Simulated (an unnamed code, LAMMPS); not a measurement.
# Glassy 57SiO2-27Al2O3-16BaO (mol %) (149 atoms): cost and accuracy of settings, part 2 of 3

One fixed geometry of glassy 57SiO2-27Al2O3-16BaO (mol %) (149 atoms) is solved on a ladder of settings. A setting counts as converged where the r.m.s. difference of forces stays under 1 % of the r.m.s. force.

unnamed code; Kohn-Sham DFT, PBE, PAW (set soft_2), plane waves.

The cell: 25 Si, 24 Al, 7 Ba and 93 O. The quench rate of 25 K/ps is many orders above laboratory rates. The network of bonds at the start is that of the classical potential that made the cell. The Brillouin zone is sampled at Γ only, in a cell whose shortest periodic width is 13 Å. The levels lack spin–orbit coupling.

So far. Step 5 (Functional HSE06): The refusal is over memory: the job needs 12.21 GiB where 8.00 GiB were allowed.

**6. Functional r2SCAN (500 eV)**

The meta-GGA r2SCAN uses the kinetic energy density as well as the density and its gradient. Besides, the cutoff goes from 420 to 500 eV.

This step: Kohn-Sham DFT, r2SCAN, PAW (set soft_2), plane waves (unnamed code).

File input.yaml:

```yaml
crystal:
  lattice:
    - [12.7591, 0.0, 0.0]
    - [0.0, 12.7591, 0.0]
    - [0.0, 0.0, 12.7591]
  atoms:
    [... the 149 atom lines of step 3 ...]
kpoints:
  mp_grid: { grid: [1, 1, 1] }
hamiltonian:
  xc: r2scan
scf:
  occupations: { method: gaussian, width: 0.025 }
output:
  forces: true
  stress: true
  populations: true
  dos:
    method: { smearing: { sigma: 0.08 } }
    de: 0.1
    projected: { site_lists: { Al: [Al], Ba: [Ba], O: [O], Si: [Si] } }
  eigenvalues: true
```

Started as:

```
> dft run input.yaml --threads 4 --pin off --max-ram 8192MiB --backend cpu --events-out ev --progress --plain --runs-dir out
```

Numbers of over 12 decimals in the logs are rounded to 6 here.

The program printed:

```text
[...]
Crystal: 149 atoms, lattice volume = 2077.113 Å³
Basis set: ecut = 500 eV, 52635 PW (Γ), exchange–correlation on 384×384×384 points (64 copies of the dense FFT grid, shifted against one another)
Bands: 549, of which v1, the nominal top of the filled ones, is band 400 counted from 1 (399 counted from 0)
Symmetry: 1 space group operations
[...]
k-points: 1
[...]
SCF iter   1: F=—  HF=-123776.444585 eV  |F-HF|=—  |Δ(HF+E_count)|=         —  Δρ=7.47e-3  dr2=1.35e0  dr2_τ=1.09e1  ethr=1.77e-3  ⟨swp⟩=6.0  Hψ=2460  notcnv=0  defer=133
[...]
SCF iter   9: F=—  HF=-123780.687196 eV  |F-HF|=—  |Δ(HF+E_count)|=   7.21e-7  Δρ=2.42e-6  dr2=1.40e-7  dr2_τ=1.31e-8  ethr=1.96e-10  ⟨swp⟩=2.0  Hψ=805  notcnv=0  defer=144
SCF iter  10: F=-123780.687196 eV  HF=-123780.687196 eV  |F-HF|=1.53e-9  |Δ(HF+E_count)|=   1.56e-7  Δρ=1.68e-6  dr2=5.19e-8  dr2_τ=6.65e-9  ethr=1.25e-11  ⟨swp⟩=20.0  Hψ=4366  notcnv=0
SCF 1 converged in 10 iterations: F = -123780.687196 eV  dr2 = 5.19e-8
[...]
SCF converged after 10 iterations
Free energy (F): -123780.687196 eV
[...]
Internal energy: -123780.687196 eV  (E = F + TS)
E sigma→0 (E₀):  -123780.687196 eV
Fermi energy:    5.908314 eV
[...]
Σ components = -123780.687196   (vs F -123780.687196, Δ=0.00e0)
--- Forces (eV/Å), atoms counted from 1 ---
  atom   1  Si    -0.39294925    -1.56430247    -1.77549041
  atom   2  Si     1.63764639    -0.91009154     0.73455299
  atom   3  Si    -0.09794392    -1.08403817     3.04119218
  atom   4  Si     0.68990418     0.37036781     2.12576085
[...]
atom 149  O     -1.71359653     0.82606099    -0.19506227
  max |Σ_I F_I| component: 2.09e-4 eV/Å
--- Stress (GPa, compression-positive) ---
       -1.641301      -0.553138      -0.749135
       -0.553127       1.313540      -0.621982
       -0.749115      -0.621966      -0.957767
  P = ⅓ Tr σ = -0.4285 GPa (-4.285 kbar)
--- Band table (eV) ---
[...]
--- Löwdin populations: 149 sites ---
  site symbol       q [e]
     0     Si      2.1798
     1     Si      2.1555
     2     Si      2.1824
[...]
148      O      6.9303
  spilling = 0.011722 (of n_electrons = 800.000000)
```

Wall time 2.2 min (4 threads of Arm Neoverse V1, shared host); peak memory 6.1 GiB; 8.5 min of CPU time.

Forces differ from the reference by 125 meV/Å r.m.s., 10 % of their size; the pressure by -4.3 GPa and the gap by +0.54 eV. It took 2.2 min and 10 cycles; the reference's time can't be set against it, since the two runs asked for unlike analyses.

**7. Functional LDA**

LDA has no gradient correction and tends to overbind.

This step: Kohn-Sham DFT, LDA, PAW (set soft_2), plane waves (unnamed code).

input.yaml, as its differences from that of step 6:

```diff
@@ -10,3 +10,3 @@
 hamiltonian:
-  xc: r2scan
+  xc: lda
 scf:
```

The program printed:

```text
[...]
Crystal: 149 atoms, lattice volume = 2077.113 Å³
Basis set: ecut = 420 eV, 40651 PW (Γ)
Bands: 549, of which v1, the nominal top of the filled ones, is band 400 counted from 1 (399 counted from 0)
Symmetry: 1 space group operations
[...]
k-points: 1
[...]
SCF iter   1: F=—  HF=-119808.597394 eV  |F-HF|=—  |Δ(HF+E_count)|=         —  Δρ=1.33e-2  dr2=3.52e0  ethr=1.77e-3  ⟨swp⟩=6.0  Hψ=2460  notcnv=0  defer=133
[...]
SCF iter   9: F=—  HF=-119807.572387 eV  |F-HF|=—  |Δ(HF+E_count)|=   1.13e-6  Δρ=6.75e-6  dr2=8.17e-7  ethr=2.66e-10  ⟨swp⟩=2.0  Hψ=799  notcnv=0  defer=143
SCF iter  10: F=-119807.572387 eV  HF=-119807.572387 eV  |F-HF|=2.53e-8  |Δ(HF+E_count)|=   4.80e-8  Δρ=1.67e-6  dr2=8.44e-8  ethr=1.25e-11  ⟨swp⟩=18.0  Hψ=4050  notcnv=0
SCF 1 converged in 10 iterations: F = -119807.572387 eV  dr2 = 8.44e-8
[...]
SCF converged after 10 iterations
Free energy (F): -119807.572387 eV
[...]
Internal energy: -119807.572387 eV  (E = F + TS)
E sigma→0 (E₀):  -119807.572387 eV
Fermi energy:    5.525381 eV
[...]
Σ components = -119807.572387   (vs F -119807.572387, Δ=0.00e0)
--- Forces (eV/Å), atoms counted from 1 ---
  atom   1  Si    -0.32583242    -1.52813343    -1.71204082
  atom   2  Si     1.58375112    -0.90097876     0.70934688
  atom   3  Si    -0.11361914    -1.02750803     2.97052274
  atom   4  Si     0.67673482     0.38935252     2.02014267
[...]
atom 149  O     -1.74044530     0.85049239    -0.06405551
  max |Σ_I F_I| component: 1.53e-4 eV/Å
--- Stress (GPa, compression-positive) ---
       -4.138694      -0.658116      -0.696498
       -0.658116      -1.407565      -0.591050
       -0.696499      -0.591050      -3.526628
  P = ⅓ Tr σ = -3.0243 GPa (-30.243 kbar)
--- Band table (eV) ---
[...]
--- Löwdin populations: 149 sites ---
  site symbol       q [e]
     0     Si      2.2887
     1     Si      2.2635
     2     Si      2.2895
[...]
148      O      6.8714
  spilling = 0.012078 (of n_electrons = 800.000000)
```

It took 61 s on 4 threads; peak memory 3 GiB; 4 min of CPU time.

Forces differ from the reference by 148 meV/Å r.m.s., 12 % of their size; the pressure by -6.9 GPa and the gap by -0.15 eV.

**8. Functional PBEsol**

PBEsol restores the gradient expansion of exchange for slowly varying densities and usually gives shorter bonds in solids than PBE.

This step: Kohn-Sham DFT, PBEsol, PAW (set soft_2), plane waves (unnamed code).

input.yaml, as its differences from that of step 7:

```diff
@@ -10,3 +10,3 @@
 hamiltonian:
-  xc: lda
+  xc: pbesol
 scf:
```

The program printed:

```text
[...]
Crystal: 149 atoms, lattice volume = 2077.113 Å³
Basis set: ecut = 420 eV, 40651 PW (Γ), exchange–correlation on 180×180×180 points (8 copies of the dense FFT grid, shifted against one another)
Bands: 549, of which v1, the nominal top of the filled ones, is band 400 counted from 1 (399 counted from 0)
Symmetry: 1 space group operations
[...]
k-points: 1
[...]
SCF iter   1: F=—  HF=-121502.060296 eV  |F-HF|=—  |Δ(HF+E_count)|=         —  Δρ=1.16e-2  dr2=2.31e0  ethr=1.77e-3  ⟨swp⟩=6.0  Hψ=2461  notcnv=0  defer=133
[...]
SCF iter   9: F=—  HF=-121501.423967 eV  |F-HF|=—  |Δ(HF+E_count)|=   2.35e-6  Δρ=5.70e-6  dr2=5.86e-7  ethr=2.26e-10  ⟨swp⟩=2.0  Hψ=793  notcnv=0  defer=141
SCF iter  10: F=-121501.423967 eV  HF=-121501.423967 eV  |F-HF|=7.55e-8  |Δ(HF+E_count)|=   1.60e-7  Δρ=1.70e-6  dr2=7.45e-8  ethr=1.25e-11  ⟨swp⟩=19.0  Hψ=4178  notcnv=0
SCF 1 converged in 10 iterations: F = -121501.423967 eV  dr2 = 7.45e-8
[...]
SCF converged after 10 iterations
Free energy (F): -121501.423967 eV
[...]
Internal energy: -121501.423967 eV  (E = F + TS)
E sigma→0 (E₀):  -121501.423967 eV
Fermi energy:    5.835366 eV
[...]
Σ components = -121501.423967   (vs F -121501.423967, Δ=0.00e0)
--- Forces (eV/Å), atoms counted from 1 ---
  atom   1  Si    -0.26930516    -1.55452485    -1.73931244
  atom   2  Si     1.65191772    -0.92337609     0.69729773
  atom   3  Si    -0.05168933    -0.99533128     2.97581864
  atom   4  Si     0.68351101     0.40199837     1.98412908
[...]
atom 149  O     -1.86133738     1.00923306    -0.06168866
  max |Σ_I F_I| component: 1.60e-4 eV/Å
--- Stress (GPa, compression-positive) ---
       -0.032529      -0.588827      -0.681127
       -0.588820       2.655260      -0.572174
       -0.681129      -0.572177       0.409805
  P = ⅓ Tr σ = 1.0108 GPa (10.108 kbar)
--- Band table (eV) ---
[...]
--- Löwdin populations: 149 sites ---
  site symbol       q [e]
     0     Si      2.2713
     1     Si      2.2469
     2     Si      2.2734
[...]
148      O      6.8811
  spilling = 0.012010 (of n_electrons = 800.000000)
```

Elapsed: 63 s, on 4 threads; peak memory 3.2 GiB; 4.1 min of CPU time.

Forces differ from the reference by 48 meV/Å r.m.s., 4.0 % of their size; the pressure by -2.9 GPa and the gap by -0.056 eV.

**9. With accuracy = "medium"**

Changed here: accuracy = "medium".

This step: Kohn-Sham DFT, PBE, PAW (set soft_2), plane waves (unnamed code).

input.yaml, as its differences from that of step 8:

```diff
@@ -10,3 +10,3 @@
 hamiltonian:
-  xc: pbesol
+  xc: pbe
 scf:
@@ -18,3 +18,3 @@
   dos:
-    method: { smearing: { sigma: 0.08 } }
+    method: { smearing: { sigma: 0.1 } }
     de: 0.1
@@ -22 +22,2 @@
   eigenvalues: true
+accuracy: medium
```

The program printed:

```text
[...]
Crystal: 149 atoms, lattice volume = 2077.113 Å³
Basis set: ecut = 420 eV, 40651 PW (Γ), exchange–correlation on 180×180×180 points (8 copies of the dense FFT grid, shifted against one another)
Bands: 549, of which v1, the nominal top of the filled ones, is band 400 counted from 1 (399 counted from 0)
Symmetry: 1 space group operations
[...]
k-points: 1
[...]
SCF iter   1: F=—  HF=-123391.465112 eV  |F-HF|=—  |Δ(HF+E_count)|=         —  Δρ=2.11e-3  dr2=1.55e-1  ethr=1.77e-3  ⟨swp⟩=6.0  Hψ=2459  notcnv=0  defer=132
[...]
SCF iter   9: F=—  HF=-123391.476236 eV  |F-HF|=—  |Δ(HF+E_count)|=   1.75e-7  Δρ=2.38e-6  dr2=1.19e-7  ethr=2.74e-10  ⟨swp⟩=2.0  Hψ=798  notcnv=0  defer=142
SCF iter  10: F=-123391.476236 eV  HF=-123391.476236 eV  |F-HF|=3.67e-9  |Δ(HF+E_count)|=   6.89e-8  Δρ=1.03e-6  dr2=2.26e-8  ethr=1.25e-11  ⟨swp⟩=18.0  Hψ=3789  notcnv=0
SCF 1 converged in 10 iterations: F = -123391.476236 eV  dr2 = 2.26e-8
[...]
SCF converged after 10 iterations
Free energy (F): -123391.476236 eV
[...]
Internal energy: -123391.476236 eV  (E = F + TS)
E sigma→0 (E₀):  -123391.476236 eV
Fermi energy:    5.993340 eV
[...]
Σ components = -123391.476236   (vs F -123391.476236, Δ=0.00e0)
--- Forces (eV/Å), atoms counted from 1 ---
  atom   1  Si    -0.27675755    -1.55951993    -1.72801000
  atom   2  Si     1.65547843    -0.92866768     0.69495755
  atom   3  Si    -0.03223517    -0.99057195     2.91913050
  atom   4  Si     0.63311897     0.38665930     1.98773957
[...]
atom 149  O     -1.88154403     1.03968281    -0.09309123
  max |Σ_I F_I| component: 1.05e-4 eV/Å
--- Stress (GPa, compression-positive) ---
        2.805061      -0.543297      -0.676416
       -0.543287       5.567003      -0.554608
       -0.676419      -0.554613       3.270720
  P = ⅓ Tr σ = 3.8809 GPa (38.809 kbar)
--- Band table (eV) ---
[...]
--- Löwdin populations: 149 sites ---
  site symbol       q [e]
     0     Si      2.2447
     1     Si      2.2209
     2     Si      2.2487
[...]
148      O      6.8976
  spilling = 0.011756 (of n_electrons = 800.000000)
```

The job ended after 62 s (4 threads; peak memory 3.2 GiB; 4 min of CPU time).

Forces differ from the reference by 0 meV/Å r.m.s., 0 % of their size. The change had no effect here: energy, forces and cycles are those of the reference.

Runs without a result: functional HSE06 (refused); functional HSE06 (refused).

**10. All settings compared**

Each row is set against the plane-wave reference (Kohn-Sham DFT, PBE, PAW (set soft_2), plane waves; r.m.s. force component 1.20 eV/Å). Energies are set beside the reference only for runs with its functional, potentials and electron count. Times are for 4 threads of Arm Neoverse V1, shared host. The reference's time includes grids, which some other runs skip.

| run | Δ force, r.m.s. (meV/Å) | share of r.m.s. force (%) | Δ energy (meV/atom) | Δ pressure (GPa) | Δ gap (eV) | cycles | time | host memory (GiB) |
| --- | --- | --- | --- | --- | --- | --- | --- | --- |
| reference | - | - | - | - | - | 10 | 64 s | 3.2 |
| functional r2SCAN (500 eV) | 125 | 10.4 | - | -4.31 | 0.543 | 10 | 2.2 min | 6.1 |
| functional LDA | 148 | 12.3 | - | -6.91 | -0.155 | 10 | 61 s | 3.0 |
| functional PBEsol | 48.4 | 4.02 | - | -2.87 | -0.0558 | 10 | 63 s | 3.2 |
| accuracy = "medium" | 0 | 0 | 0 | 0 | 0 | 10 | 62 s | 3.2 |

**11. The reference in detail**

With the settings judged, the reference run is read for its physics.

Neighbours are counted within 2.12 Å (O-Si), 2.33 Å (O-Al), 3.52 Å (O-Ba).

Length of the force by element and coordination:

| element | coordination | atoms | mean length of the force (eV/Å) | spread | least | most |
| --- | --- | --- | --- | --- | --- | --- |
| Al | all | 24 | 1.74 | 0.716 | 0.486 | 3.32 |
| Al | 3 | 2 | 2.82 | 0.501 | 2.32 | 3.32 |
| Al | 4 | 22 | 1.64 | 0.648 | 0.486 | 2.93 |
| Ba | all | 7 | 0.763 | 0.334 | 0.350 | 1.37 |
| Ba | 6 | 1 | 0.597 | 0 | 0.597 | 0.597 |
| Ba | 7 | 1 | 0.734 | 0 | 0.734 | 0.734 |
| Ba | 8 | 4 | 0.860 | 0.412 | 0.350 | 1.37 |
| Ba | 11 | 1 | 0.569 | 0 | 0.569 | 0.569 |
| O | all | 93 | 1.69 | 1.10 | 0.165 | 5.83 |
| O | 2 | 36 | 1.39 | 0.980 | 0.165 | 4.50 |
| O | 3 | 50 | 1.83 | 1.15 | 0.417 | 5.83 |
| O | 4 | 7 | 2.22 | 0.837 | 0.634 | 3.46 |
| Si | all | 25 | 2.45 | 1.12 | 0.702 | 5.51 |

Löwdin charges by element and coordination (they lack the spilled electrons, 0.063 e an atom on average):

| element | coordination | atoms | mean charge (e) | spread | least | most |
| --- | --- | --- | --- | --- | --- | --- |
| Al | all | 24 | 1.34 | 0.0465 | 1.24 | 1.44 |
| Al | 3 | 2 | 1.42 | 0.0254 | 1.39 | 1.44 |
| Al | 4 | 22 | 1.33 | 0.0414 | 1.24 | 1.38 |
| Ba | all | 7 | 1.92 | 0.0242 | 1.87 | 1.95 |
| Ba | 6 | 1 | 1.87 | 0 | 1.87 | 1.87 |
| Ba | 7 | 1 | 1.90 | 0 | 1.90 | 1.90 |
| Ba | 8 | 4 | 1.92 | 0.0145 | 1.90 | 1.94 |
| Ba | 11 | 1 | 1.95 | 0 | 1.95 | 1.95 |
| O | all | 93 | -0.852 | 0.0496 | -1.03 | -0.765 |
| O | 2 | 36 | -0.828 | 0.0387 | -0.942 | -0.770 |
| O | 3 | 50 | -0.861 | 0.0483 | -1.03 | -0.765 |
| O | 4 | 7 | -0.906 | 0.0432 | -1.00 | -0.857 |
| Si | all | 25 | 1.73 | 0.039 | 1.63 | 1.79 |

Density of states as counts of states in windows of 1 eV (from the Fermi level), total and the larger projections:

| from (eV) | to (eV) | total | O p | Al p | Si p | Ba p |
| --- | --- | --- | --- | --- | --- | --- |
| -14 | -13 | 23.6 | 0.5 | 0.1 | 0.1 | 22.5 |
| -13 | -12 | 10.5 | 0.3 | 0.1 | 0.0 | 9.9 |
| -12 | -11 | 3.8 | 2.5 | 0.0 | 0.1 | 0.0 |
| -11 | -10 | 11.7 | 7.9 | 0.1 | 0.6 | 0.0 |
| -10 | -9 | 21.7 | 15.2 | 0.4 | 1.1 | 0.1 |
| -9 | -8 | 33.8 | 25.3 | 0.9 | 2.9 | 0.1 |
| -8 | -7 | 53.4 | 41.3 | 2.4 | 5.5 | 0.1 |
| -7 | -6 | 61.3 | 49.1 | 3.9 | 4.9 | 0.1 |
| -6 | -5 | 85.1 | 73.2 | 4.0 | 3.2 | 0.2 |
| -5 | -4 | 100.2 | 91.4 | 2.2 | 2.2 | 0.3 |
| -4 | -3 | 105.3 | 99.1 | 1.4 | 1.5 | 0.2 |
| -3 | -2 | 71.7 | 68.7 | 0.8 | 0.5 | 0.1 |
| -2 | -1 | 10.1 | 9.5 | 0.2 | 0.1 | 0.0 |
| -1 | 1 | 0.0 | 0.0 | 0.0 | 0.0 | 0.0 |
| 1 | 2 | 3.4 | 0.2 | 0.3 | 0.1 | 0.0 |
| 2 | 3 | 13.5 | 0.8 | 1.5 | 0.5 | 0.0 |
| 3 | 4 | 40.9 | 2.4 | 4.9 | 2.5 | 0.0 |
| 4 | 5 | 41.4 | 3.0 | 6.7 | 3.4 | 0.0 |

The curve was stored every 0.10 eV, coarse against its broadening of 0.08 eV, so these counts are rough.

Between -26 and -14 eV lie 194 more states.

The levels nearest the highest filled one (over half full), pooled over k-points and spins:

| level less the highest filled one (eV) | occupation |
| --- | --- |
| -0.519 | 2 |
| -0.501 | 2 |
| -0.323 | 2 |
| -0.311 | 2 |
| -0.185 | 2 |
| 0 | 2 |
| 3.02 | 0 |
| 3.46 | 0 |
| 3.65 | 0 |
| 4.04 | 0 |
| 4.16 | 0 |
| 4.23 | 0 |

Valence density in the bc plane at fractional x = 0.173, with atoms of Si and Al and Ba and O within 0.2 Å of it. It is the smooth field of the valence electrons, not physical close to the nuclei.

Ten steps, logarithmic in the rise over the least value, from '0' (0.0 e/Å³) to '9' (6.4 e/Å³), each cell a mean:
```
688742110001369985210000000111211113
344321111111357874210000001122221111
111111122221123332100000112211122111
100001345532111110000112355431134432
311001356643222110111124688753357875
421101244432222112333334689742358996
333321122332211124677533455432235665
467642123565421124799642223444322333
589853125899631113566421235666532113
467642125899631001222211256656642112
233322123565421000123443346666642112
421122222233332111246886334555422455
742123332223455421257997421122124798
642122221113566532235664210112235799
421111110012355433222221101345544565
111222211123343233321000012589864222
013576532357764223321000012589863210
025899743589975333211000001356532100
014688643468864211100000000122211100
012344321234431000000000000000111110
000111000000000000000000000000011111
122210000000000000000000000000001111
566531000000123321000000000000000112
799742100001247764200000000000000124
```
Columns run along b (12.8 Å), rows up along c (12.8 Å). Atoms in or near the plane, at fractional coordinates: Si at (0.43, 0.32), Al at (0.82, 0.87), Al at (0.08, 0.51), Ba at (0.78, 0.59), O at (0.81, 0.32), O at (0.29, 0.62), O at (0.42, 0.97), O at (0.32, 0.26), O at (0.05, 0.00).

Electrostatic potential energy in the bc plane at fractional x = 0.173, with atoms of Si and Al and Ba and O within 0.2 Å of it. With pseudopotentials it is smooth inside the atoms' cores, unlike the true potential.

Ten even steps from '0' (-35 eV) to '9' (11 eV), each cell a mean:
```
622589999999960017999999999998899999
998999999999884359999999999765678999
999999999999999999999999998657657899
999999998899999999999999987656657899
999999986688999999999989621466664237
788999986567899999999888610488882005
788999876556899999634788887888997567
865699988667899998301699987666788888
820289998201699999866999874111478899
864589998201699999999999851000158899
865557899767899999999999862000268999
657756888878899999996237986445689988
555557899888888999983005999888898411
587778999999866889998669999999988401
999999999999875457899999999987888777
999999999999840002799999999820168899
999856888885430002799999999820179999
998300477830025346899999999987899999
999623677862268888999999999999999999
999999888999999999999999999999999999
999999999999999999999999999999999999
999999999999999999999999999999999999
866899999999999999999999999999999999
400389999999995469999999999999999999
```
Columns run along b (12.8 Å; values clipped at the 3rd and 97th percentile), rows up along c (12.8 Å). Atoms in or near the plane, at fractional coordinates: Si at (0.43, 0.32), Al at (0.82, 0.87), Al at (0.08, 0.51), Ba at (0.78, 0.59), O at (0.81, 0.32), O at (0.29, 0.62), O at (0.42, 0.97), O at (0.32, 0.26), O at (0.05, 0.00).

Mean Löwdin charges: Al +1.34, Ba +1.92, O -0.85, Si +1.73 e (they miss 1.2 % of the electrons, so they add up to more than the cell's charge).

(Part 2 of 3 ends here.)

[Logs are printed without paths, hosts, clocks, repeated set-up lines and the standing remarks that a program may print on its own settings, such as how far it seeks lower states.]

[Hosts, paths, dates, database ids (printed as entryN), source tags and the programs' standing remarks are cut or masked in the printed files.]
